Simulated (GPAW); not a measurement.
Computed results, one entry a study.

### Screening of a field by H/Ni(111)

The cell holds 5 atoms: 4 Ni and 1 H. Its edges and angles: a = 2.489 Å, b = 2.489 Å, c = 20.792 Å, α = 90.0°, β = 90.0°, γ = 60.0°. Vacuum lies along c.

```xyz
5
Lattice="2.4890 0.0000 0.0000 1.2445 2.1556 0.0000 0.0000 0.0000 20.7923" Properties=species:S:1:pos:R:3
Ni    0.0000    0.0000    7.0000
Ni    1.2445    0.7185    9.0323
Ni    2.4890    1.4370   11.0693
Ni    0.0000    0.0000   13.1464
H     1.2445    0.7185   14.0199
```

| Item | Value |
| --- | --- |
| method | GPAW, PAW setups; slab in vacuum (and 2 further levels or steps) |
| program | GPAW 26.7.0 |
| settings of one run | mode pw, cutoff 500 eV, PBE, k mesh (14, 14), fermi-dirac smearing, smearing width 0.1 eV, nbands 160, dipole on, probe 4.8 Å, collinear spin, starting moments 0.7 0.7 0.7 0.7 0 μB |
| cost | 9 runs, 5.9 h in all on 1 thread of Intel Xeon Platinum 8259CL at 2.50GHz (Skylake/Cascade Lake), shared host (the runs of this entry) |
| notes | One magnetic start was tried; another order may lie lower. The in-plane lattice was kept as typed, which isn’t the functional’s own and leaves some strain; spin-orbit coupling and temperature are left out. |
| work function, upper and lower face | 5.034 and 5.098 eV |
| dipole along the normal | 0.00213 e Å |
| induced dipole per field | 0.274 e Å per V/Å |
| out-of-plane polarisability per area, α/(ε0 A) | 9.25 Å |

The field induces 0.274 e Å per V/Å, a polarisable thickness α/(ε0 A) of 9.25 Å beside 7.02 Å between the outermost nuclei. A perfect conductor would give the distance between its two image planes; a dielectric of thickness t gives t(1 - 1/ε). The two faces differ by 0.064 eV, the step that the slab's dipole makes (e p/(ε0 A) gives 0.072 eV), so the dipole layer is needed.

[Logs are printed without paths, hosts, clocks, repeated set-up lines and the standing remarks that a program may print on its own settings, such as how far it seeks lower states.]

[Hosts, paths, dates, database ids (printed as entryN), source tags and the programs' standing remarks are cut or masked in the printed files.]
